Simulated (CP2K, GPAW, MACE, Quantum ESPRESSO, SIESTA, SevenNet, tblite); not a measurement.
# Site energies of Ge in place of Si in H-capped Ge nanowire along [001] with a Si core (41 atoms) across programs

Aim: compare the energies of Ge in place of Si at unlike sites of H-capped Ge nanowire along [001] with a Si core (41 atoms), with plane waves as the reference.

Results are calculated, not measured.

### 1. The cell

The cell holds 41 atoms (12 Ge, 9 Si and 20 H), with edges of 22.50, 22.50 and 5.66 Å. Recipe: round section of size parameter 5.53 Å cut from diamond-structure Ge (a = 5.658 Å) along [001], 1 period, broken bonds capped with H, 12 Å of vacuum, Si core of radius 3.04 Å. Then the atoms were relaxed with MACE MP-0b3 medium in the fixed cell. Regions: wire, 21 atoms; hydrogen, 20 atoms.

### 2. The reference input

Quantum ESPRESSO 7.5: Kohn-Sham DFT, PBE, SSSP efficiency 1.3.0 pseudopotentials, plane waves. Its input, pw.in, for the unchanged cell:

```
&control
  calculation = 'scf'
  pseudo_dir = './pseudo'
  outdir = './tmp'
  disk_io = 'none'
  tprnfor = .true.
/
&system
  ibrav = 0
  nat = 41
  ntyp = 3
  ecutwfc = 60
  ecutrho = 480
  nosym = .true.
  occupations = 'smearing'
  smearing = 'fd'
  degauss = 0.003675
/
&electrons
  conv_thr = 2.0e-07
  electron_maxstep = 100
  mixing_beta = 0.4
  mixing_mode = 'local-TF'
  diagonalization = 'david'
/
ATOMIC_SPECIES
Ge 72.630 Ge.upf
Si 28.085 Si.upf
H 1.008 H.upf
CELL_PARAMETERS angstrom
22.50010 0.00000 0.00000
0.00000 22.50010 0.00000
0.00000 0.00000 5.65800
ATOMIC_POSITIONS crystal
Ge 0.32675 0.41680 0.51279
Ge 0.32725 0.49977 0.23118
Ge 0.32668 0.58279 0.51342
Ge 0.41703 0.32654 0.98686
[... 35 atom lines left out ...]
H 0.64592 0.67767 0.09285
H 0.56714 0.72910 0.83709
K_POINTS gamma
```

```console
$ OMP_NUM_THREADS=1 mpirun -np 4 pw.x -in pw.in > output.txt
```

Elapsed: 5.1 min, on 4 MPI ranks of Arm Neoverse V1, shared host; peak memory 7.2 GiB; 20 min of CPU time.

It converged with an r.m.s. force component of 0.16 eV/Å.

### 3. Levels of theory

The levels share the cells and solve them as single points, though not every level runs every cell. CPU time is summed over a level's finished runs, on a host shared with the other runs, so it is rough; the force column is the median over cells of the r.m.s. difference of force components from the reference.

```
                       level                       basis or training data  k-points  runs finished  CPU time  peak memory (GiB)  force difference (meV/Å)
                     QE, PBE      plane waves, SSSP efficiency, 60/480 Ry         Γ         6 of 6     2.1 h                7.3                 reference
       CP2K double zeta, PBE         DZVP-UZH, GTH-PBE potentials, 450 Ry         Γ         5 of 5         -                  -                        20
       CP2K triple zeta, PBE        TZV2P-UZH, GTH-PBE potentials, 450 Ry         Γ         5 of 5         -                  -                        20
               GPAW dzp, PBE                  dzp orbitals, PAW, h 0.18 Å         Γ         5 of 5         -                  -                       147
             SIESTA DZP, PBE     DZP orbitals, shift 0.01 Ry, mesh 300 Ry         Γ         5 of 5         -                  -                        99
       CP2K double zeta, LDA  DZVP-MOLOPT-SR, GTH-PADE potentials, 450 Ry         Γ         5 of 5         -                  -                       186
CP2K double zeta, PBE+D3(BJ)         DZVP-UZH, GTH-PBE potentials, 450 Ry         Γ         5 of 5         -                  -                        32
    CP2K double zeta, r2SCAN        DZVP-UZH, GTH-SCAN potentials, 600 Ry         Γ         5 of 5         -                  -                       229
             tblite GFN1-xTB   tight binding with its own dispersion term         Γ         5 of 5         -                  -                       227
          MACE MP-0b3 medium           trained on PBE(+U) plane-wave data         -         6 of 6         -                  -                       156
                  SevenNet 0           trained on PBE(+U) plane-wave data         -         6 of 6         -                  -                       190
```

The reference's own r.m.s. force component runs from 154 to 175 meV/Å over these cells. MACE MP-0b3 medium relaxed the atoms, so in the cells that it relaxed its own forces are small, and its entry isn't an independent test there.

### 4. The sites

Each changed cell was relaxed with MACE MP-0b3 medium before the single points. Neighbours are the site's nearest atoms before the change.

```tsv
site	nearest atoms	their mean distance (Å)	atoms within 6 Å	largest move on relaxing (Å)	longest force left in the reference (eV/Å)
Si7	Si2Ge2	2.37	39	0.11	0.53
Si20	Si2Ge2	2.37	39	0.11	0.53
Si8	Si3Ge	2.37	44	0.13	0.51
Si17	Si3Ge	2.37	44	0.13	0.52
Si9	Si4	2.40	50	0.07	0.53
```

### 5. Site energies

All changed cells hold the same atoms, so within one level their energies compare with no chemical potential. Energies in eV, less that of Si7, the reference's cheapest site; the last column is the largest deviation from the reference once each row's mean is taken off.

```tsv
level	Si7	Si20	Si8	Si17	Si9	cheapest	largest deviation
QE, PBE	0.00	0.00	0.05	0.06	0.18	Si7	-
CP2K double zeta, PBE	0.00	0.00	0.05	0.06	0.17	Si7	0.01
CP2K triple zeta, PBE	0.00	0.00	0.06	0.06	0.17	Si7	0.01
GPAW dzp, PBE	0.00	0.01	0.05	0.06	0.17	Si7	0.01
SIESTA DZP, PBE	0.00	0.00	0.00	0.00	0.03	Si7	0.10
CP2K double zeta, LDA	0.00	0.00	0.06	0.06	0.22	Si7	0.03
CP2K double zeta, PBE+D3(BJ)	0.00	0.00	0.06	0.06	0.18	Si7	0.00
CP2K double zeta, r2SCAN	0.00	0.00	0.05	0.05	0.26	Si7	0.06
tblite GFN1-xTB	0.00	0.01	0.20	0.21	0.44	Si7	0.15
MACE MP-0b3 medium	0.00	0.00	-0.10	-0.10	-0.34	Si9	0.35
SevenNet 0	0.00	0.00	0.10	0.11	0.24	Si7	0.03
```

### 6. Findings

In the reference the cheapest site is Si7 (Si2Ge2) and the dearest Si9 (Si4), 0.18 eV higher. 9 of the 10 other levels pick the same cheapest site; MACE MP-0b3 medium picks Si9. The two cheapest sites lie only 0.0040 eV apart in the reference, so their order is fragile.

CP2K double zeta, PBE+D3(BJ) follows the reference most closely (0.00 eV at worst) and MACE MP-0b3 medium least (0.35 eV). The other programs at PBE deviate by 0.10 eV at most, the learned potentials by 0.03 to 0.35 eV. Si7 and Si20 agree at every level, so these two are likely equivalent sites. Si8 and Si17 agree at every level, so these two are likely equivalent sites. The reference's gap of 2.55 eV in the unchanged cell becomes 2.59 eV (Si7), 2.59 eV (Si20), 2.57 eV (Si8), 2.57 eV (Si17) and 2.52 eV (Si9).

**Limits.** The geometries are those of MACE MP-0b3 medium; forces of up to 0.53 eV/Å remain in the reference, so relaxing in DFT would lower the energies, by amounts that can differ from site to site and can change the order. For MACE MP-0b3 medium alone these are relaxed energies. Defects interact with their periodic images. Only 5 of the 9 Si sites are compared. Learned potentials don't solve for electrons, so the charge or spin state of a defect can't be set in them. The cell is under 6 Å thick along one periodic direction, so every atom has periodic images of itself close by, which move with it. The reference samples only Γ, in a cell whose periodic width is 6 Å. The reference isn't exact: its cutoffs and mesh weren't converged further here. SIESTA's automatically made basis is far from complete, and its potentials were converted by us (checked for H, C, O, Si, Ge and Ca alone). The learned potentials mimic data converged in k, so the sampling error of the reference's coarse mesh counts against them here, while programs on the same mesh share it. Spin–orbit coupling is left out. Where levels are smeared, the DFT runs use Fermi–Dirac occupations at 580 K (0.05 eV), and energies are free energies.

[Logs are printed without paths, hosts, clocks, repeated set-up lines and the standing remarks that a program may print on its own settings, such as how far it seeks lower states.]

[Hosts, paths, dates, database ids (printed as entryN), source tags and the programs' standing remarks are cut or masked in the printed files.]
